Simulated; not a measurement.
# WSSe/WSSe/WSSe (multilayer of trigonal-prismatic sheets): band gap by G0W0 on LDA, part 2 of 3

How far does one-shot GW move the LDA gap of WSSe/WSSe/WSSe (multilayer of trigonal-prismatic sheets)?

LDA, then G0W0 on it, plane waves, PAW. Known limits of the many-body steps: finite bands, screening cutoff and k mesh; no spin-orbit coupling in G0W0; screening cutoff under 40 eV in some runs.

So far. Step 2 (Relaxation): The program's warnings for this run: band table not solved further.

### 3. Bands along the symmetry lines

Level of this step: DFT, LDA, plane waves, PAW; PAW set soft_1.

Levels along a band path and on the mesh show where this functional puts the band edges.

The cell differs from the one that the last finished run ended in (c 58.800 → 54.600 Å).

input.yaml reads:

```yaml
crystal:
  lattice:
    - [3.1867613034, 0.0, 0.0]
    - [-1.5933806517, 2.7598162445, 0.0]
    - [0.0, 0.0, 54.6]
  atoms:
    - { symbol: W, position: [0.3333333333, 0.6666666667, 0.3873155061] }
    - { symbol: S, position: [0.6666666667, 0.3333333333, 0.415326609] }
    - { symbol: Se, position: [0.6666666667, 0.3333333333, 0.3562229381] }
    - { symbol: W, position: [0.6666666667, 0.3333333333, 0.5015781352] }
    - { symbol: S, position: [0.3333333333, 0.6666666667, 0.5295834703] }
    - { symbol: Se, position: [0.3333333333, 0.6666666667, 0.4704310147] }
    - { symbol: W, position: [0.3333333333, 0.6666666667, 0.6158240096] }
    - { symbol: S, position: [0.6666666667, 0.3333333333, 0.6437770619] }
    - { symbol: Se, position: [0.6666666667, 0.3333333333, 0.5846717375] }
  periodic: [true, true, false]
kpoints:
  mp_grid: { grid: [9, 9, 1] }
  band_path:
    path:
      - [0, 0, 0]
      - [0.5, 0, 0]
      - [0.3333333333333, 0.3333333333333, 0]
      - [0, 0, 0]
    npoints: 10
hamiltonian:
  xc: lda
  pseudopotentials: { kind: paw, paw: { folder: soft_1 }, xc_functional: pbe }
scf:
  occupations: { method: fermi_dirac, width: 0.02 }
  n_extra_bands: 7
output:
  eigenvalues: true
  forces: true
  stress: true
  write_density: true
  write_potential: true
  elf: true
  volumetric_format: npy
```

Run with:

```bash
$ dft run input.yaml --threads 3 --pin off --max-ram 92160MiB --backend cuda --events-out ev --progress --plain --runs-dir out --devices 1 --max-vram 13GiB
```

Numbers of over 12 decimals in the logs are rounded to 6 here.

What it wrote:

```text
[...]
GPUs: using 1 of 1 available (devices: 1).
[...]
GPU FFT provider: cuFFT
GPU libraries: cuBLAS 13.8.2, cuFFT 12.4.0, cuSOLVER 12.3.4
Crystal: 9 atoms, lattice volume = 480.200 Å³
Basis set: ecut = 420 eV, 9471 PW (Γ)
Bands: 61, of which v1, the nominal top of the filled ones, is band 54 counted from 1 (53 counted from 0)
Symmetry: 6 space group operations
[...]
k-points: 12 of 81 (time reversal used)
[...]
GPU buffer pool allocated for 216000 grid points (all kernels)
[...]
SCF iter   1: F=—  HF=-49158.438431 eV  |F-HF|=—  |Δ(HF+E_count)|=         —  Δρ=2.29e-2  dr2=4.46e0  ethr=3.10e-3  ⟨swp⟩=12.4  Hψ=4449  notcnv=0
[...]
SCF iter  17: F=-49157.157871 eV  HF=-49157.157871 eV  |F-HF|=4.34e-8  |Δ(HF+E_count)|=   5.00e-8  Δρ=3.30e-6  dr2=6.63e-8  ethr=9.26e-11  ⟨swp⟩=28.8  Hψ=9671  notcnv=0
SCF 1 converged in 17 iterations: F = -49157.157871 eV  dr2 = 6.63e-8
  Residual-converged pass: ⟨swp⟩=1.0  Hψ=780  notcnv=0  max |occ|·‖R‖ = 7.0e-9 eV (tolerance 1.0e-8 eV)  dr2=6.63e-8  dr2_onsite=1.10e-8  max |Δocc| = 3.1e-15
[...]
NSCF: frozen V_eff on 31 k-points
WARN: The output density's exchange-correlation potential varies sharply where the density is thin. Do not read a vacuum level from v_tot or v_xc, or from such a field of the output density. On a cell that repeats whose density bears no net charge and no dipole along the vacuum's axis use v_es (v_loc + v_h of the components); under efield.dipole_correction with no amplitude use v_es + v_field, which holds any externa [...]
SCF converged after 17 iterations
Free energy (F): -49157.157871 eV
[...]
Internal energy: -49157.157870 eV  (E = F + TS)
E sigma→0 (E₀):  -49157.157871 eV
Entropy (-TS):   -0.000000 eV (-0.000 meV/atom)
Fermi energy:    -4.709550 eV
[...]
--- Forces (eV/Å), atoms counted from 1 ---
  atom   1  W      0.00000000     0.00000000    -0.00000781
  atom   2  S      0.00000000     0.00000000     0.00046732
  atom   3  Se     0.00000000     0.00000000    -0.00040286
  atom   4  W      0.00000000     0.00000000    -0.00032226
  atom   5  S     -0.00000000    -0.00000000    -0.00033042
  atom   6  Se    -0.00000000     0.00000000     0.00062539
  atom   7  W      0.00000000     0.00000000     0.00016255
  atom   8  S      0.00000000    -0.00000000     0.00003997
  atom   9  Se     0.00000000     0.00000000     0.00031561
  max |Σ_I F_I| component: 5.47e-4 eV/Å
--- 2D stress c σ (N/m, compression-positive) ---
       -0.015230      -0.000000       0.000000
        0.000000      -0.015230       0.000000
        0.000000       0.000000       0.000000
  P = ½ c Tr σ = -0.0152 N/m
--- Band table (eV; the first three rows and the last of 12) ---
  k-point 0: bands = [... 50 lower, -6.2841, -6.0446, -5.5223, -4.9421, -3.2054, -3.2054, -2.9023 (-2.9023°), -2.9023 (-2.9023°), ... 3 higher]
  k-point 1: bands = [... 50 lower, -6.4793, -6.0713, -5.6351, -5.1771, -3.5890, -3.3368, -3.2010, -2.8723, ... 3 higher]
  k-point 2: bands = [... 50 lower, -6.7082, -6.6466, -6.2728, -5.7548, -4.1938, -3.5757, -3.5488, -3.0708, ... 3 higher]
  k-point 11: bands = [... 50 lower, -7.3968, -6.2991, -5.7117, -5.0870, -4.4039, -3.7995, -3.3978, -3.1909, ... 3 higher]
  ° read free of the cell's end (the report's vacuum.weakly_bound_levels)
```

The job ended after 11 s (1 × NVIDIA H100 80GB HBM3 (shared by 6 runs) with 3 threads of AMD EPYC 7R13 (Zen 3), shared host; peak memory 1.2 GiB; 14 s of CPU time).

In the SCF lines HF is the Harris–Foulkes energy and dr2 the Hartree energy of the density residual, in eV; the loop may stop once dr2 is under the threshold and the program's other checks hold. Hψ counts applications of the Hamiltonian.

This step gave:

```yaml
filled_bands: 54
gap: 0.4265 eV
valence_top_at: Γ
conduction_bottom_at: k = (0.167, 0.167, 0.000)
least_direct_gap: 0.6831 eV
cell_height: 54.6 Å
thickness_between_outer_atoms: 15.70 Å
ionisation_potential_top_face: 5.900 eV
electron_affinity_top_face: 5.474 eV
```

Over mesh and path the gap is 0.427 eV, from k = Γ to k = (0.167, 0.167, 0.000). The least direct gap found is 0.683 eV, at k = (0.333, 0.333, 0.000). The program's warnings for this run: xc potential rough in thin density.

The electronic bands at the labelled points (eV, zero at the top of the highest nominally filled band):

```
  point  band 51  band 52  band 53  band 54  band 55  band 56  band 57  band 58
      Γ    -1.34    -1.10    -0.58     0.00     1.74     1.74     2.04     2.04
halfway    -1.84    -1.68    -1.51    -0.98     0.73     1.30     1.40     1.89
      M    -1.69    -1.64    -1.04    -1.01     1.51     1.76     2.11     2.38
halfway    -2.28    -1.71    -1.11    -0.48     1.18     1.76     2.09     2.19
      K    -2.45    -1.36    -0.77    -0.14     0.54     1.14     1.54     1.75
halfway    -2.05    -1.51    -1.45    -0.83     0.43     1.06     1.37     1.62
      Γ    -1.34    -1.10    -0.58     0.00     1.74     1.74     2.04     2.04
```

ELF in the ca plane at fractional y = 0.333, with atoms of S and Se and W within 0.2 Å of it. It is the smooth field of the valence electrons, not physical close to the nuclei.

Ten even steps from '0' (0.00) to '9' (0.92), each cell a mean:
```
00000000013688887752236888961024554245424553
00000000025899844763247636994001232476652221
00000000136899611563247303995000122561563210
00000000025899855763247746994001232466752321
00000000002578888752236888861034565335424654
00000000000123455422322454310267776432246777
00000000000000122212421221000378777543357888
00000000000134566522223565410257776422246777
```
Columns run along c (16.0 Å, from fractional 0.25 to 0.55 of the cell), rows up along a (3.2 Å). Atoms in or near the plane, at fractional coordinates: S at (0.42, 0.67), Se at (0.36, 0.67), W at (0.50, 0.67).

Electrostatic potential energy in the ca plane at fractional y = 0.333, with atoms of S and Se and W within 0.2 Å of it. With pseudopotentials it is smooth inside the atoms' cores, unlike the true potential.

Values in eV, 5 rows by 16 columns, each cell a mean:
```
 -1  -1  -1  -1  -5 -20 -16  -9 -25 -22  -2  -3 -10 -39 -21  -3
 -1  -1  -1  -1  -8  -9 -16  -7 -38 -35  -2  -2 -15 -49 -31  -2
 -1  -1  -1  -1  -5 -19 -16  -9 -25 -22  -2  -4 -11 -40 -21  -3
 -1  -1  -1  -1  -2  -7 -10 -20  -8  -4  -2 -10 -11 -10  -9  -9
 -1  -1  -1  -1  -2  -6  -9 -20  -8  -3  -2 -10 -10  -9  -8  -9
```
Columns run along c (16.0 Å, from fractional 0.25 to 0.55 of the cell; values clipped at the 3rd and 97th percentile), rows up along a (3.2 Å). Atoms in or near the plane, at fractional coordinates: S at (0.42, 0.67), Se at (0.36, 0.67), W at (0.50, 0.67).

### 4. The quasiparticle correction

G0W0 replaces the xc potential by a self-energy built once from the orbitals of the start. Levels are corrected in the window of bands that the input names, at points of the mesh.

This step: G0W0 on LDA, plane waves, PAW; PAW set soft_1.

input.yaml, the sections that differ from step 3:

```yaml
kpoints:
  mp_grid: { grid: [9, 9, 1] }
scf:
  occupations: { method: fixed }
  convergence: { dr2_threshold: 1.0e-10 }
gw:
  n_empty_bands: 638
  ecut_chi: 70.0
  qp_bands: [v3, c3]
  qp_kpoints: band_edges
  screening: { model: contour_deformation }
# crystal, hamiltonian: as in step 3
# output: removed
```

What it wrote:

```text
GPUs: using 1 of 1 available (devices: 1).
[...]
GPU FFT provider: cuFFT
GPU libraries: cuBLAS 13.8.2, cuFFT 12.4.0, cuSOLVER 12.3.4
Crystal: 9 atoms, lattice volume = 480.200 Å³
Basis set: ecut = 420 eV, 9471 PW (Γ)
Bands: 65, of which v1, the nominal top of the filled ones, is band 54 counted from 1 (53 counted from 0)
Symmetry: 6 space group operations
[...]
k-points: 12 of 81 (time reversal used)
[...]
GPU buffer pool allocated for 216000 grid points (all kernels)
[...]
SCF iter   1: F=—  HF=-49158.436028 eV  |F-HF|=—  |Δ(HF+E_count)|=         —  Δρ=2.28e-2  dr2=4.46e0  ethr=3.10e-3  ⟨swp⟩=7.1  Hψ=3875  notcnv=0  defer=89
[...]
SCF iter  23: F=-49157.157871 eV  HF=-49157.157871 eV  |F-HF|=4.07e-10  |Δ(HF+E_count)|=  2.84e-10  Δρ=8.00e-8  dr2=6.27e-11  ethr=1.00e-12  ⟨swp⟩=19.2  Hψ=5131  notcnv=0
SCF 1 converged in 23 iterations: F = -49157.157871 eV  dr2 = 6.27e-11
[...]
the band table was solved once the SCF had ended and its energy, with any forces and stress, was formed, with the checks that follow a solve (4253 applications of the Hamiltonian). They found nothing against the state; the energy, forces and stress were not computed again (output.eigenvalues in the input reference)
[...]
WARN: eigensolver did not converge (k=11): 2 band(s) unlocked after 6 eigensolves, warm-restarted (20 sweeps on the last) at ethr=1.30e-11 eV (storage-precision floor; scheduled 1.00e-12 eV) (lowest unlocked band 695, counted from 0; max residual 4.87e-4 eV among the unlocked bands, 4.87e-4 eV over every band; other slots of this pass that fall short are told together in one closing line; warning suppressed until the next SCF loop or pass starts)
G₀W₀ screening: q 1/12
[... further progress lines ...]
[...]
SCF converged after 23 iterations
Free energy (F): -49157.157871 eV
[...]
Internal energy: -49157.157871 eV  (E = F + TS)
E sigma→0 (E₀):  -49157.157871 eV
Fermi energy:    -4.942247 eV
[...]
--- Band table (eV; the first three rows and the last of 12) ---
  k-point 0: bands = [... 50 lower, -6.2842, -6.0446, -5.5225, -4.9422, -3.2055, -3.2055, -2.9023 (-2.9023°), -2.9023 (-2.9023°), ... 7 higher]
  k-point 1: bands = [... 50 lower, -6.4794, -6.0714, -5.6352, -5.1772, -3.5890, -3.3369, -3.2011, -2.8725, ... 7 higher]
  k-point 2: bands = [... 50 lower, -6.7084, -6.6467, -6.2729, -5.7550, -4.1939, -3.5758, -3.5488, -3.0709, ... 7 higher]
  k-point 11: bands = [... 50 lower, -7.3969, -6.2991, -5.7118, -5.0871, -4.4039, -3.7996, -3.3978, -3.1910, ... 7 higher]
  ° read free of the cell's end (the report's vacuum.weakly_bound_levels)
--- G₀W₀: contour deformation, 8 samples at zero and on the imaginary axis and 2 off it, 81 q-points, 638 empty bands' worth ---
  eigenvalues of the whole cell's RPA ε∞ on this k-mesh (on a slab, of 1 + 4πα/V) = 1.2921, 5.7181, 5.7181; static W/v taken at q = 0 is 0.312190
  band pass: the eigensolver left bands unlocked in 1 slot; of largest residual, k=11: 1 band unlocked, the lowest band 696 (counted from 1), max residual 4.87e-4 eV over all its bands; `*` marks the rows of those k-points, and any row can be off: every row's sums read bands of every k-point
  gw.qp_kpoints: band_edges: 11 of 12 stored k-points solved, in 1 pass; an edge of the gap read off the rows below is read off those points alone
    valence top: of the k-points left out ik 8 came nearest to being solved in a further pass, in band 54 (counted from 1, as in the quasiparticle table): it holds the edge there only if its correction is more favourable than any solved in that band by at least 0.566 eV; those differ by 0.239 eV
    conduction bottom: of the k-points left out ik 8 came nearest to being solved in a further pass, in band 55 (counted from 1, as in the quasiparticle table): it holds the edge there only if its correction is more favourable than any solved in that band by at least 0.841 eV; those differ by 0.193 eV
    ik  band        ε_KS         Σx   Σc(E_QP)       V_xc       Z   E_QP_lin       E_QP  E_QP is
     0    52     -6.0446   -18.5384     1.2589   -17.3305  0.7522    -5.9937    -5.9936  root
     0    53     -5.5225   -18.6543     0.9226   -17.8700  0.7507    -5.3844    -5.3841  root
     0    54     -4.9422   -18.9799     0.7134   -18.4556  0.7518    -4.7535    -4.7531  root
     0    55     -3.2055   -13.8669    -4.0024   -18.6668  0.7478    -2.3919    -2.4080  root
     0    56     -3.2055   -13.8669    -4.0024   -18.6668  0.7478    -2.3919    -2.4080  root
     0    57     -2.9023   -13.9796    -3.9114   -18.6600  0.7363    -2.1134    -2.1332  root
     1    52     -6.0714   -18.9639     1.3050   -17.7309  0.7546    -5.9995    -5.9993  root
     1    53     -5.6352   -18.7326     1.1970   -17.6291  0.7513    -5.5418    -5.5416  root
     1    54     -5.1772   -18.9252     0.8845   -18.2037  0.7485    -5.0145    -5.0141  root
     1    55     -3.5890   -13.3217    -3.7418   -17.8316  0.7536    -2.8060    -2.8210  root
     1    56     -3.3369   -13.9018    -4.0387   -18.7431  0.7504    -2.5191    -2.5342  root
     1    57     -3.2011   -14.1059    -3.8815   -18.7382  0.7389    -2.4339    -2.4503  root
     2    52     -6.6467   -18.5686     1.7312   -16.8338  0.7474    -6.6503    -6.6503  root
     2    53     -6.2729   -18.8071     1.4847   -17.3926  0.7484    -6.2028    -6.2027  root
     2    54     -5.7550   -18.8930     1.2811   -17.7182  0.7400    -5.6489    -5.6486  root
     2    55     -4.1939   -13.1013    -3.6286   -17.4490  0.7586    -3.4642    -3.4750  root
     2    56     -3.5758   -14.4550    -3.8153   -19.0372  0.7436    -2.7941    -2.8089  root
     2    57     -3.5488   -13.6855    -3.8316   -18.2840  0.7599    -2.7699    -2.7821  root
     3    52     -6.7755   -18.7257     1.7774   -16.9669  0.7426    -6.7570    -6.7570  root
     3    53     -6.2736   -19.3713     1.8390   -17.5552  0.7484    -6.2506    -6.2507  root
     3    54     -6.2506   -18.5827     1.5074   -17.1400  0.7345    -6.1860    -6.1858  root
     3    55     -3.9635   -13.5461    -3.9125   -18.2030  0.7523    -3.2056    -3.2192  root
     3    56     -3.6875   -15.3944    -4.0673   -20.2910  0.7414    -2.8406    -2.8582  root
     3    57     -3.3148   -13.8111    -4.0199   -18.5895  0.7547    -2.5428    -2.5564  root
     4    52     -6.6129   -18.8267     1.8674   -16.9484  0.7589    -6.6239    -6.6239  root
     4    53     -6.0616   -18.1200     1.5166   -16.5904  0.7442    -6.0746    -6.0746  root
     4    54     -5.9846   -18.8475     1.8483   -16.9712  0.7550    -6.0127    -6.0127  root
     4    55     -3.4844   -16.5152    -4.4482   -21.8578  0.7337    -2.5656    -2.5900  root
     4    56     -3.3486   -14.0877    -4.3613   -19.2257  0.7376    -2.5537    -2.5720  root
     4    57     -2.8860   -16.5075    -4.4639   -21.8538  0.7370    -1.9819    -2.0035  root
     5    52     -6.3322   -18.9986     1.4447   -17.6380  0.7499    -6.2483    -6.2480  root
     5    53     -5.9514   -18.9035     1.4876   -17.4708  0.7533    -5.8965    -5.8964  root
     5    54     -5.5199   -18.9969     1.2133   -17.8962  0.7421    -5.4076    -5.4072  root
     5    55     -4.1533   -13.2000    -3.5638   -17.4922  0.7586    -3.4139    -3.4248  root
     5    56     -3.6451   -13.7945    -3.8734   -18.4712  0.7602    -2.8286    -2.8420  root
     5    57     -3.5254   -14.0703    -3.8394   -18.6668  0.7459    -2.7538    -2.7682  root
     6    52     -6.5918   -18.8626     1.9313   -16.9002  0.7462    -6.6229    -6.6229  root
     6    53     -6.4242   -19.2433     1.5453   -17.7930  0.7476    -6.3292    -6.3291  root
     6    54     -5.8304   -19.3068     1.4135   -18.0005  0.7410    -5.7235    -5.7233  root
     6    55     -4.4263   -13.3134    -3.5369   -17.5597  0.7596    -3.7075    -3.7168  root
[...]
9    52     -6.7589   -18.9085     2.3073   -16.4814  0.7399    -6.8791    -6.8788  root
     9    53     -6.3380   -19.1196     1.2252   -18.0575  0.7487    -6.1754    -6.1749  root
     9    54     -5.7312   -19.0875     1.1843   -18.0516  0.7438    -5.5832    -5.5828  root
     9    55     -4.2866   -13.4871    -3.5712   -17.7596  0.7588    -3.5758    -3.5853  root
     9    56     -3.6725   -13.6110    -3.7326   -18.0744  0.7598    -2.9313    -2.9418  root
     9    57     -3.2024   -14.7404    -4.3549   -19.9301  0.7419    -2.3478    -2.3676  root
    10    52     -6.6263   -18.6014     0.8325   -17.9308  0.7507    -6.4648    -6.4643  root
    10    53     -6.0312   -18.5811     0.8324   -17.9356  0.7545    -5.8449    -5.8443  root
    10    54     -5.4102   -18.5974     0.8124   -17.9565  0.7496    -5.2392    -5.2388  root
    10    55     -3.9748   -15.4615    -3.8336   -20.0919  0.7464    -3.1625    -3.1781  root
    10    56     -3.4288   -14.8395    -3.8726   -19.4864  0.7527    -2.6418    -2.6547  root
    10    57     -3.1010   -13.2202    -4.1856   -18.1881  0.7516    -2.3036    -2.3187  root
    11    52     -6.2991   -18.5784     0.5221   -18.2557  0.7523    -6.1002    -6.0996  root *
    11    53     -5.7118   -18.5161     0.5153   -18.2245  0.7566    -5.4888    -5.4881  root *
    11    54     -5.0871   -18.5540     0.4965   -18.2685  0.7524    -4.8766    -4.8760  root *
    11    55     -4.4039   -15.7706    -3.6378   -20.2298  0.7508    -3.5699    -3.5827  root *
    11    56     -3.7996   -15.7726    -3.6519   -20.2337  0.7545    -2.9785    -2.9905  root *
    11    57     -3.3978   -12.0719    -4.0637   -16.8746  0.7611    -2.6468    -2.6589  root *
```

Elapsed: 2.9 min, on 1 × NVIDIA H100 80GB HBM3 (shared by 6 runs) with 3 threads; peak memory 3.7 GiB.

Numbers from this step:

| Quantity | Value |
| --- | --- |
| bands summed | 692 |
| plane waves in the screening matrix | 627 |
| q-points in the mesh | 81 |
| G0W0 gap over the corrected points | 1.036 eV |
| k of the valence top | 0, 0, 0 |
| k of the conduction bottom | 0.1111, 0.2222, 0 |
| starting gap on the mesh | 0.5160 eV |
| Z at the valence top | 0.7518 |
| Z at the conduction bottom | 0.7596 |
| least direct G0W0 gap over the corrected points | 1.293 eV |

Over 11 of 12 irreducible mesh points the G0W0 gap is 1.036 eV, from k = Γ to k = (0.111, 0.222, 0.000). The LDA gap of this run on the mesh is 0.516 eV. The two states that bound the G0W0 gap lie that far apart at the start, so the correction of the gap is 1.036 − 0.516 = +0.520 eV. The program's warnings for this run: eigensolver not converged; metallic iterate.

Labels follow the order of the start: v1 is the top filled band, c1 the lowest empty one; levels that stay degenerate share a row, the window can cut a multiplet, doubted levels are not marked in this list, bands outside the window were not corrected, and the list may be a part of the corrected levels. The levels before and after the correction (eV, zero at the valence-band top of each column):

```csv
,conduction bottom,valence top
Kohn-Sham,0.52,0.00
G0W0,1.04,0.00
```

|  | level | occupation | energy (eV) |
| --- | --- | --- | --- |
| Kohn-Sham | Γ v3 | 2 | -1.102 |
| Kohn-Sham | Γ v2 | 2 | -0.580 |
| Kohn-Sham | Γ v1 | 2 | 0.000 |
| Kohn-Sham | Γ c1-c2 | 0 | 1.737 |
| Kohn-Sham | Γ c3 | 0 | 2.040 |
| Kohn-Sham | (0.111 0.222 0) v3 | 2 | -1.650 |
| Kohn-Sham | (0.111 0.222 0) v2 | 2 | -1.482 |
| Kohn-Sham | (0.111 0.222 0) v1 | 2 | -0.888 |
| Kohn-Sham | (0.111 0.222 0) c1 | 0 | 0.516 |
| Kohn-Sham | (0.111 0.222 0) c2 | 0 | 1.156 |
| Kohn-Sham | (0.111 0.222 0) c3 | 0 | 1.365 |
| G0W0 | Γ v3 | 2 | -1.241 |
| G0W0 | Γ v2 | 2 | -0.631 |
| G0W0 | Γ v1 | 2 | 0.000 |
| G0W0 | Γ c1-c2 | 0 | 2.345 |
| G0W0 | Γ c3 | 0 | 2.620 |
| G0W0 | (0.111 0.222 0) v3 | 2 | -1.870 |
| G0W0 | (0.111 0.222 0) v2 | 2 | -1.576 |
| G0W0 | (0.111 0.222 0) v1 | 2 | -0.970 |
| G0W0 | (0.111 0.222 0) c1 | 0 | 1.036 |
| G0W0 | (0.111 0.222 0) c2 | 0 | 1.707 |
| G0W0 | (0.111 0.222 0) c3 | 0 | 1.990 |

The parts of the quasiparticle energy for the two states that bound the G0W0 gap, in eV on the run's own scale (QP = start + Σx + Σc − Vxc, with Σc at the quasiparticle energy):

```csv
edge,k,band,start,Σx,Σc,Vxc,Z,QP
valence top,Γ,54,−4.942,−18.980,0.713,−18.456,0.752,−4.753
conduction bottom,"(0.111, 0.222, 0.000)",55,−4.426,−13.313,−3.537,−17.560,0.760,−3.717
```

(Part 2 of 3 ends here.)

[Paths, hosts, dates, memory and timing lines, banners, echoed tables and standing remarks are left out of the program output.]

[Logs are printed without paths, hosts, clocks, repeated set-up lines and the standing remarks that a program may print on its own settings, such as how far it seeks lower states.]

[Runs of the session that timed out or met a known fault of the program may be left out.]

[Cells called generated may have been cut or substituted from an entry of the Crystallography Open Database or the Materials Project.]

[Hosts, paths, dates, database ids (printed as entryN), source tags and the programs' standing remarks are cut or masked in the printed files.]
